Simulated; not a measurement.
# Random alloy of the monoclinic HfO2 with Si on Hf sites line, x = 0.0938 (96 atoms) under strain, part 2 of 3

How stiff is random alloy of the monoclinic HfO2 with Si on Hf sites line, x = 0.0938 (96 atoms), and how do its levels respond to strain?

Kohn-Sham DFT, r2SCAN, PAW (set soft_2), plane waves.

The cell: 29 Hf, 64 O and 3 Si. Sampling is at Γ alone. No spin–orbit coupling is included.

So far. Step 2 (Single point at the start): The r.m.s. force at the start is 0.78 eV/Å. Step 3 (Cell and atoms relaxed): The relaxation converged after 8 steps, with a largest force component of 0.030 eV/Å.

## 4. Single point at the relaxed geometry

The electronic structure is read at the final geometry, in a run of its own.

input.yaml

```yaml
crystal:
  lattice:
    - [10.17001, 0.10178, 0.01527]
    - [0.10277, 10.19894, 0.10388]
    - [-1.73985, 0.08742, 10.51511]
  atoms:
    - { symbol: Hf, position: [0.13416, 0.02217, 0.10414] }
    - { symbol: Hf, position: [0.36839, 0.26537, 0.14143] }
    - { symbol: Hf, position: [0.36107, 0.47434, 0.39275] }
    - { symbol: Hf, position: [0.13491, 0.23228, 0.34957] }
    - { symbol: O, position: [0.02831, 0.16065, 0.1785] }
    - { symbol: O, position: [0.48377, 0.40898, 0.07477] }
    [... 84 atom lines left out ...]
    - { symbol: O, position: [0.9768, 0.85157, 0.81637] }
    - { symbol: O, position: [0.53257, 0.58139, 0.94413] }
    - { symbol: O, position: [0.72553, 0.88342, 0.73738] }
    - { symbol: O, position: [0.74806, 0.61524, 0.54584] }
    - { symbol: O, position: [0.80007, 0.64839, 0.80015] }
    - { symbol: O, position: [0.73146, 0.85875, 0.98167] }
kpoints:
  mp_grid: { grid: [1, 1, 1] }
hamiltonian:
  xc: r2scan
scf:
  occupations: { method: fixed }
output:
  forces: true
  stress: true
  populations: intrinsic
  dos:
    method: { smearing: { sigma: 0.08 } }
    de: 0.1
    projected: { site_lists: { Hf: [Hf], O: [O], Si: [Si] } }
  eigenvalues: true
  write_density: true
  write_potential: true
  volumetric_format: npy
```

Started as:

```console
> dft run input.yaml --threads 4 --pin off --max-ram 8192MiB --backend cpu --events-out ev --progress --plain --runs-dir out
```

Numbers of over 12 decimals in the logs are rounded to 6 here.

The program printed:

```text
[...]
Crystal: 96 atoms, lattice volume = 1090.712 Å³
Basis set: ecut = 500 eV, 27733 PW (Γ), exchange–correlation on 300×300×320 points (64 copies of the dense FFT grid, shifted against one another)
Bands: 690, of which v1, the nominal top of the filled ones, is band 575 counted from 1 (574 counted from 0)
Symmetry: 1 space group operations
[...]
k-points: 1
[...]
SCF iter   1: F=—  HF=-494749.362784 eV  |F-HF|=—  |Δ(HF+E_count)|=         —  Δρ=1.08e-2  dr2=1.07e0  dr2_τ=6.67e0  ethr=1.77e-3  ⟨swp⟩=5.0  Hψ=2014  notcnv=0  defer=112
[...]
SCF iter  10: F=-494751.096848 eV  HF=-494751.096848 eV  |F-HF|=2.10e-9  |Δ(HF+E_count)|=   9.43e-8  Δρ=1.62e-6  dr2=2.72e-8  dr2_τ=5.20e-9  ethr=8.70e-12  ⟨swp⟩=16.0  Hψ=6070  notcnv=0
SCF 1 converged in 10 iterations: F = -494751.096848 eV  dr2 = 2.72e-8
[...]
SCF converged after 10 iterations
Free energy (F): -494751.096848 eV
[...]
Internal energy: -494751.096848 eV  (E = F + TS)
E sigma→0 (E₀):  -494751.096848 eV
Fermi energy:    13.183177 eV
[...]
--- Forces (eV/Å), atoms counted from 1 ---
  atom   1  Hf     0.01491472    -0.00485795     0.01569904
  atom   2  Hf     0.00516044    -0.02464557     0.01262747
  atom   3  Hf     0.00716260     0.00917699    -0.00773524
  atom   4  Hf     0.00882221    -0.01039320     0.00260817
  atom   5  O     -0.00400215     0.00188650    -0.00563185
  atom   6  O     -0.00439985     0.00618762    -0.01270638
  atom   7  O     -0.00426192     0.00446776    -0.00030364
  atom   8  O      0.00659622     0.00242649     0.00268231
  atom   9  O     -0.00297492    -0.00166489    -0.00298099
  atom  10  O     -0.00346980     0.00284091    -0.00516517
  atom  11  O     -0.00083154     0.00490280    -0.00275300
  atom  12  O     -0.00278533     0.00012935     0.00698732
  atom  13  Hf     0.00723509    -0.00170011    -0.01736920
  atom  14  Hf    -0.00612489    -0.01186182    -0.01963843
[...]
atom  95  O      0.00235456    -0.00253803     0.01263679
  atom  96  O      0.00386558    -0.01482990    -0.00993825
  max |Σ_I F_I| component: 1.60e-4 eV/Å
--- Stress (GPa, compression-positive) ---
        0.011481      -0.012850      -0.000114
       -0.012850       0.023047       0.001201
       -0.000113       0.001202       0.020756
  P = ⅓ Tr σ = 0.0184 GPa (0.184 kbar)
--- Band table (eV) ---
[...]
--- intrinsic populations: 96 sites ---
  site symbol       q [e]
     0     Hf     24.5053
     1     Hf     24.4700
     2     Hf     24.4978
[...]
95      O      6.7437
  spilling = 0.000000 (of n_electrons = 1150.000000)
```

Wall time 65 s (4 threads of Intel Xeon Platinum 8375C at 2.90GHz (Ice Lake), shared host); peak memory 4 GiB; 4 min of CPU time.

The run gave:

| Property | Result |
| --- | --- |
| free energy | -494751.0968 eV |
| free energy per atom | -5153.6573 eV/atom |
| SCF cycles | 10 |
| pressure | 0.01843 GPa |
| r.m.s. force component | 0.00862 eV/Å |
| longest force | 0.04103 eV/Å |
| Fermi energy | 13.18 eV |
| gap (highest filled to lowest empty level) | 4.743 eV |

Intrinsic-atomic-orbital charges by element and coordination:

```
element  coordination  atoms  mean charge (e)  spread   least    most
     Hf           all     29             1.51  0.0181    1.47    1.54
     Hf             6      2             1.49  0.0029    1.49    1.49
     Hf             7     27             1.51  0.0182    1.47    1.54
      O           all     64           -0.760  0.0423  -0.853  -0.706
      O             3     40           -0.747  0.0445  -0.853  -0.706
      O             4     24           -0.783  0.0252  -0.848  -0.757
     Si           all      3             1.67  0.0016    1.67    1.67
```

States in the cell by windows of 1 eV, zero at the Fermi level; the larger projections on atomic orbitals stand beside the total:

```
from (eV)  to (eV)  total   O p  Hf d  Hf f
      -10       -9   15.0   0.1   0.0  14.9
       -9       -8    0.0   0.0   0.0   0.0
       -8       -7    2.1   1.3   0.2   0.0
       -7       -6    3.9   2.4   0.2   0.0
       -6       -5   23.1  16.2   4.3   0.1
       -5       -4   70.2  50.9  14.8   0.3
       -4       -3   65.3  50.0  11.2   0.3
       -3       -2   74.0  62.2   8.2   0.4
       -2       -1   87.4  77.7   6.7   0.4
       -1        0   57.5  53.9   2.2   0.2
        0        1    0.4   0.4   0.0   0.0
        1        4    0.0   0.0   0.0   0.0
        4        5    8.5   0.9   7.2   0.0
```

The curve was stored every 0.10 eV, coarse against its broadening of 0.08 eV, so these counts are rough.

With fixed occupations the program's Fermi level is the highest filled level; weight inside the gap is the broadening of levels at its edges.

Between -26 and -10 eV lie 519 more states.

The stored curve holds about 918 of the 1150 electrons; the rest, give or take the few that broadening carries across the Fermi level, lie in deeper levels below its range.

The levels nearest the highest filled one (over half full), pooled over k-points and spins:

```
level less the highest filled one (eV)  occupation
                                -0.346           2
                                -0.333           2
                                -0.256           2
                                -0.188           2
                                -0.082           2
                                     0           2
                                  4.74           0
                                  4.90           0
                                  4.97           0
                                  5.03           0
                                  5.03           0
                                  5.12           0
```

Valence density in the bc plane at fractional x = 0.632, with atoms of Si and Hf within 0.2 Å of it. It is the smooth field of the valence electrons, not physical close to the nuclei.

Ten steps, logarithmic in the rise over the least value, from '0' (0 e/Å³) to '9' (28 e/Å³), each cell a mean:
```
11111111011000011111111111100
01112565311000001124664211000
00115898520000000136997410000
00015899620000000036997410000
00003566310000000014665200000
00001121000010000011211011100
11111100001121101121100011111
54311100001222111221100001123
98621000000122111111000000147
99730000000011001110000000148
77520000000000011110000000135
32210000000000011110000011112
01111111011100011111221111100
01112455311100001124675311100
00014798621000000136998510000
00014899730000000026897410000
00002577410000000013554200000
00001222100010000011110000110
10111110000121101121100001121
11122100000122111221100001222
11111100000112111111000000111
00111000000011000110000000011
01110000000000011110000000000
11111000000000011110000001000
```
Columns run along b (10.2 Å), rows up along c (10.7 Å). Atoms in or near the plane, at fractional coordinates: Si at (0.02, 0.09), Hf at (0.23, 0.36), Hf at (0.02, 0.61), Hf at (0.22, 0.86), Si at (0.53, 0.10), Hf at (0.72, 0.37), Hf at (0.72, 0.87).

Electrostatic potential energy in the bc plane at fractional x = 0.632, with atoms of Si and Hf within 0.2 Å of it. With pseudopotentials it is smooth inside the atoms' cores, unlike the true potential.

Values in eV, 13 rows by 16 columns, each cell a mean:
```
 17  15   7  -4   3  15  19  18  17  15   7  -5   3  15  18  18
 18  12 -14 -23 -21   8  18  19  18  13 -13 -23 -21   7  18  19
 17  14   0 -15  -8  12  19  19  19  15   1 -14  -7  12  18  19
  7  12  15  14  15  18  18  16  14  16  16  15  16  18  17  12
-22 -11  12  18  19  19  15  -4 -19  -2  16  19  19  18  11 -14
-22 -12  12  17  18  19  15  -9 -24  -7  15  18  18  18  11 -14
  8  12  14  12  14  18  18  15  11  14  13   8  11  16  17  12
 18  15   0 -17 -11  11  18  19  18  14  -6 -22 -16   9  18  19
 19  14  -9 -23 -22   6  18  19  19  14  -7 -22 -18   8  18  19
 18  17  11   0   3  15  19  19  18  17  13   7   9  16  19  19
  1  10  16  18  18  19  17   9  -1   8  17  18  19  19  17  10
-27 -12  15  19  19  19  15 -11 -27 -14  14  19  19  19  15 -13
-10   4  15  17  17  19  17   6  -7   4  15  17  17  19  17   3
```
Columns run along b (10.2 Å; values clipped at the 3rd and 97th percentile), rows up along c (10.7 Å). Atoms in or near the plane, at fractional coordinates: Si at (0.02, 0.09), Hf at (0.23, 0.36), Hf at (0.02, 0.61), Hf at (0.22, 0.86), Si at (0.53, 0.10), Hf at (0.72, 0.37), Hf at (0.72, 0.87).

The highest filled and lowest empty levels differ by 4.74 eV at Γ alone; the mesh holds the band edges only if they fold onto it, so the gap at this level can be narrower or closed. Mean intrinsic-atomic-orbital charges: Hf +1.51, O -0.76, Si +1.67 e. The largest share in the top eV of filled states is O p (95 % of the projected weight), and in the lowest eV of empty states Hf d (84 % of the projected weight).

## 5. Volume -3 %

The relaxed cell is scaled evenly and the atoms are relaxed again; the stress at the end gives one point of P(V).

input.yaml, the sections that differ from step 4:

```yaml
crystal:
  lattice:
    - [10.06728, 0.10075, 0.01512]
    - [0.10173, 10.09591, 0.10283]
    - [-1.72227, 0.08654, 10.40889]
  atoms:
    [... the 96 atom lines of step 4 ...]
output:
  forces: true
  eigenvalues: true
  stress: true
relax:
  f_tol: 0.05
  max_steps: 70
# kpoints, hamiltonian, scf: as in step 4
```

The program printed:

```text
Warning: output.stress: scf.convergence.dr2_threshold = 1e-7 eV (the SCF's general default) is looser than the 9.6e-9 eV advised for a printed stress (1e-10 eV for each atom of the cell: 96). What an SCF threshold leaves in a stress goes as its square root, and in the free energy as the threshold itself, and one threshold admits the most on a small cell: [...]
[...]
Crystal: 96 atoms, lattice volume = 1057.991 Å³
Basis set: ecut = 500 eV, 26871 PW (Γ), exchange–correlation on 300×300×320 points (64 copies of the dense FFT grid, shifted against one another)
Bands: 690, of which v1, the nominal top of the filled ones, is band 575 counted from 1 (574 counted from 0)
Symmetry: 1 space group operations
[...]
k-points: 1
[...]
SCF iter   1: F=—  HF=-494748.366347 eV  |F-HF|=—  |Δ(HF+E_count)|=         —  Δρ=1.09e-2  dr2=1.03e0  dr2_τ=6.99e0  ethr=1.77e-3  ⟨swp⟩=5.0  Hψ=2014  notcnv=0  defer=112
[...]
SCF iter   6: F=—  HF=-494750.272065 eV  |F-HF|=—  |Δ(HF+E_count)|=   1.16e-4  Δρ=9.22e-5  dr2=7.87e-5  dr2_τ=1.25e-5  ethr=2.31e-8  ⟨swp⟩=2.0  Hψ=1128  notcnv=0  defer=113
SCF iter   7: F=-494750.272055 eV  HF=-494750.272056 eV  |F-HF|=9.43e-7  |Δ(HF+E_count)|=   8.79e-6  Δρ=2.09e-5  dr2=4.15e-6  dr2_τ=5.80e-7  ethr=5.43e-9  ⟨swp⟩=12.0  Hψ=3310  notcnv=0
SCF 1 converged in 7 iterations: F = -494750.272055 eV  dr2 = 4.15e-6
[...]
relax step   1: F+E_penalty+E_count = -494750.27205546 eV  Δ(F+E_penalty+E_count) = +0.000e0 eV  max|allowed force component| = 2.682e-1 eV/Å  Δτ_max = 0.0000 Å  (7 SCF iters, dr2 threshold 6.25e-5 eV, accepted)
[...]
relax step   2: F+E_penalty+E_count = -494750.35324794 eV  Δ(F+E_penalty+E_count) = -8.119e-2 eV  max|allowed force component| = 1.998e-1 eV/Å  Δτ_max = 0.0386 Å  (7 SCF iters, dr2 threshold 4.50e-6 eV, accepted)
[...]
relax step   3: F+E_penalty+E_count = -494750.38936631 eV  Δ(F+E_penalty+E_count) = -3.612e-2 eV  max|allowed force component| = 1.899e-1 eV/Å  Δτ_max = 0.0198 Å  (8 SCF iters, accepted)
relax step   4: F+E_penalty+E_count = -494750.41337413 eV  Δ(F+E_penalty+E_count) = -2.401e-2 eV  max|allowed force component| = 1.169e-1 eV/Å  Δτ_max = 0.0289 Å  (5 SCF iters, dr2 threshold 2.00e-5 eV, accepted)
relax step   5: F+E_penalty+E_count = -494750.41898604 eV  Δ(F+E_penalty+E_count) = -5.612e-3 eV  max|allowed force component| = 5.806e-2 eV/Å  Δτ_max = 0.0148 Å  (5 SCF iters, dr2 threshold 5.17e-6 eV, accepted)
[...]
relax step   6: F+E_penalty+E_count = -494750.42213433 eV  Δ(F+E_penalty+E_count) = -3.148e-3 eV  max|allowed force component| = 1.686e-2 eV/Å  Δτ_max = 0.0210 Å  (7 SCF iters, accepted)
[...]
SCF iter   2: F=-494750.422134 eV  HF=-494750.422134 eV  |F-HF|=1.15e-8  |Δ(HF+E_count)|=   2.15e-8  Δρ=1.84e-6  dr2=3.62e-8  dr2_τ=1.67e-9  ethr=6.48e-12  ⟨swp⟩=3.0  Hψ=1827  notcnv=0
SCF 7 converged in 2 iterations: F = -494750.422134 eV  dr2 = 3.62e-8
SCF converged after 2 iterations
Free energy (F): -494750.422134 eV
[...]
Internal energy: -494750.422134 eV  (E = F + TS)
E sigma→0 (E₀):  -494750.422134 eV
Fermi energy:    13.772173 eV
[...]
Σ components = -494750.422134   (vs F -494750.422134, Δ=0.00e0)
--- Forces (eV/Å), atoms counted from 1 ---
  atom   1  Hf     0.00053983    -0.00060561     0.00241614
  atom   2  Hf    -0.00067739     0.00262399     0.00064108
  atom   3  Hf     0.00053766     0.00151458    -0.00026860
  atom   4  Hf     0.00279563     0.00368570    -0.00040603
[...]
atom  96  O     -0.00644525     0.00271274    -0.00120115
  max |Σ_I F_I| component: 1.02e-4 eV/Å
--- Stress (GPa, compression-positive) ---
        6.772429      -0.035542       0.594859
       -0.035542       6.672458      -0.495274
        0.594861      -0.495273       6.772199
  P = ⅓ Tr σ = 6.7390 GPa (67.390 kbar)
--- Band table (eV) ---
[...]
--- Relaxed structure (6 steps of the walk, 6 accepted, 0 SCFs on fresh bases) ---
  F+E_penalty+E_count = -494750.42213433 eV   max|allowed force component| = 1.686e-2 eV/Å
  atoms:
    - { symbol: Hf, position: [0.134247, 0.021061, 0.104190] }
    - { symbol: Hf, position: [0.369766, 0.263665, 0.140485] }
    - { symbol: Hf, position: [0.360980, 0.474217, 0.391830] }
    - { symbol: Hf, position: [0.134932, 0.232447, 0.349831] }
[...]
- { symbol: O, position: [0.724434, 0.863378, 0.985581] }
```

The job ended after 5.4 min (4 threads; peak memory 3.9 GiB; 20 min of CPU time).

The program notes that the SCF threshold is loose for the stress.

The relaxation converged after 6 steps, 0.150 eV below its start, with a largest force component of 0.017 eV/Å.

Volume -3 %: the energy stands 0.675 eV above that of the reference, at a pressure of 6.74 GPa.

## 6. Volume +3 %

The relaxed cell is scaled to another volume.

Input and log are left out; they have the form of those shown for this kind of step.

Wall time 3.7 min (4 threads of Intel Xeon Platinum 8375C at 2.90GHz (Ice Lake), shared host); peak memory 4.2 GiB; 14 min of CPU time.

The relaxation converged after 5 steps, 0.145 eV below its start, with a largest force component of 0.025 eV/Å.

Volume +3 %: the energy stands 0.591 eV above that of the reference, at a pressure of -5.63 GPa.

## 7. Volume -6 %

The relaxed cell is scaled to another volume.

input.yaml, the sections that differ from step 5:

```yaml
crystal:
  lattice:
    - [9.9624, 0.0997, 0.01496]
    - [0.10067, 9.99074, 0.10176]
    - [-1.70433, 0.08564, 10.30046]
  atoms:
    [... the 96 atom lines of step 4 ...]
# kpoints, hamiltonian, scf, output, relax: as in step 5
```

The program printed:

```text
[...]
Crystal: 96 atoms, lattice volume = 1025.270 Å³
Basis set: ecut = 500 eV, 26003 PW (Γ), exchange–correlation on 300×300×320 points (64 copies of the dense FFT grid, shifted against one another)
Bands: 690, of which v1, the nominal top of the filled ones, is band 575 counted from 1 (574 counted from 0)
Symmetry: 1 space group operations
[...]
k-points: 1
[...]
SCF iter   1: F=—  HF=-494745.530407 eV  |F-HF|=—  |Δ(HF+E_count)|=         —  Δρ=1.11e-2  dr2=9.91e-1  dr2_τ=7.37e0  ethr=1.77e-3  ⟨swp⟩=5.0  Hψ=2015  notcnv=0  defer=112
[...]
SCF iter   6: F=—  HF=-494747.625383 eV  |F-HF|=—  |Δ(HF+E_count)|=   1.09e-4  Δρ=8.91e-5  dr2=6.95e-5  dr2_τ=1.10e-5  ethr=2.17e-8  ⟨swp⟩=2.0  Hψ=1135  notcnv=0  defer=113
SCF iter   7: F=-494747.625376 eV  HF=-494747.625377 eV  |F-HF|=1.36e-6  |Δ(HF+E_count)|=   5.86e-6  Δρ=2.04e-5  dr2=3.74e-6  dr2_τ=5.41e-7  ethr=5.43e-9  ⟨swp⟩=12.0  Hψ=3356  notcnv=0
SCF 1 converged in 7 iterations: F = -494747.625376 eV  dr2 = 3.74e-6
[...]
relax step   1: F+E_penalty+E_count = -494747.62537607 eV  Δ(F+E_penalty+E_count) = +0.000e0 eV  max|allowed force component| = 5.597e-1 eV/Å  Δτ_max = 0.0000 Å  (7 SCF iters, dr2 threshold 6.25e-5 eV, accepted)
[...]
relax step   2: F+E_penalty+E_count = -494747.97185801 eV  Δ(F+E_penalty+E_count) = -3.465e-1 eV  max|allowed force component| = 4.306e-1 eV/Å  Δτ_max = 0.0725 Å  (7 SCF iters, dr2 threshold 1.96e-5 eV, accepted)
[...]
relax step   3: F+E_penalty+E_count = -494748.11951862 eV  Δ(F+E_penalty+E_count) = -1.477e-1 eV  max|allowed force component| = 4.173e-1 eV/Å  Δτ_max = 0.0444 Å  (6 SCF iters, dr2 threshold 1.16e-5 eV, accepted)
relax step   4: F+E_penalty+E_count = -494748.15704807 eV  Δ(F+E_penalty+E_count) = -3.753e-2 eV  max|allowed force component| = 7.269e-1 eV/Å  Δτ_max = 0.1459 Å  (7 SCF iters, dr2 threshold 1.00e-4 eV, accepted)
relax step   5: F+E_penalty+E_count = -494748.26129075 eV  Δ(F+E_penalty+E_count) = -1.042e-1 eV  max|allowed force component| = 2.428e-1 eV/Å  Δτ_max = 0.0381 Å  (5 SCF iters, dr2 threshold 1.00e-4 eV, accepted)
relax step   6: F+E_penalty+E_count = -494748.28018290 eV  Δ(F+E_penalty+E_count) = -1.889e-2 eV  max|allowed force component| = 4.060e-2 eV/Å  Δτ_max = 0.0272 Å  (6 SCF iters, dr2 threshold 6.58e-6 eV, accepted)
[...]
relax step   7: F+E_penalty+E_count = -494748.28018400 eV  Δ(F+E_penalty+E_count) = -1.105e-6 eV  max|allowed force component| = 4.068e-2 eV/Å  Δτ_max = 0.0000 Å  (4 SCF iters, accepted)
[...]
SCF iter   2: F=-494748.280184 eV  HF=-494748.280184 eV  |F-HF|=1.22e-9  |Δ(HF+E_count)|=   1.00e-8  Δρ=6.54e-7  dr2=6.33e-9  dr2_τ=1.09e-9  ethr=3.43e-12  ⟨swp⟩=4.0  Hψ=2160  notcnv=0
SCF 8 converged in 2 iterations: F = -494748.280184 eV  dr2 = 6.33e-9
SCF converged after 2 iterations
Free energy (F): -494748.280184 eV
[...]
Internal energy: -494748.280184 eV  (E = F + TS)
E sigma→0 (E₀):  -494748.280184 eV
Fermi energy:    14.369044 eV
[...]
Σ components = -494748.280184   (vs F -494748.280184, Δ=0.00e0)
--- Forces (eV/Å), atoms counted from 1 ---
  atom   1  Hf    -0.01085732    -0.00952880     0.00001810
  atom   2  Hf    -0.00232791    -0.01105227    -0.00957003
  atom   3  Hf    -0.00445922     0.02486155    -0.01537962
  atom   4  Hf    -0.00998380     0.00264245    -0.00011005
[...]
atom  96  O      0.01020956     0.00841789     0.00439077
  max |Σ_I F_I| component: 1.01e-4 eV/Å
--- Stress (GPa, compression-positive) ---
       14.645792       0.020425       1.274146
        0.020425      13.848774      -1.167542
        1.274147      -1.167542      14.775878
  P = ⅓ Tr σ = 14.4235 GPa (144.235 kbar)
--- Band table (eV) ---
[...]
--- Relaxed structure (7 steps of the walk, 7 accepted, 0 SCFs on fresh bases) ---
  F+E_penalty+E_count = -494748.28018400 eV   max|allowed force component| = 4.068e-2 eV/Å
  atoms:
    - { symbol: Hf, position: [0.133916, 0.019670, 0.104628] }
    - { symbol: Hf, position: [0.371410, 0.261741, 0.139540] }
    - { symbol: Hf, position: [0.360774, 0.473641, 0.391138] }
    - { symbol: Hf, position: [0.134799, 0.232243, 0.350293] }
[...]
- { symbol: O, position: [0.717358, 0.869484, 0.988834] }
```

Elapsed: 5.2 min, on 4 threads; peak memory 3.9 GiB.

The relaxation converged after 7 steps, 0.655 eV below its start, with a largest force component of 0.041 eV/Å.

Volume -6 %: the energy stands 2.82 eV above that of the reference, at a pressure of 14.4 GPa.

[end of part 2 of 3]

[Logs are printed without paths, hosts, clocks, repeated set-up lines and the standing remarks that a program may print on its own settings, such as how far it seeks lower states.]

[Hosts, paths, dates, database ids (printed as entryN), source tags and the programs' standing remarks are cut or masked in the printed files.]
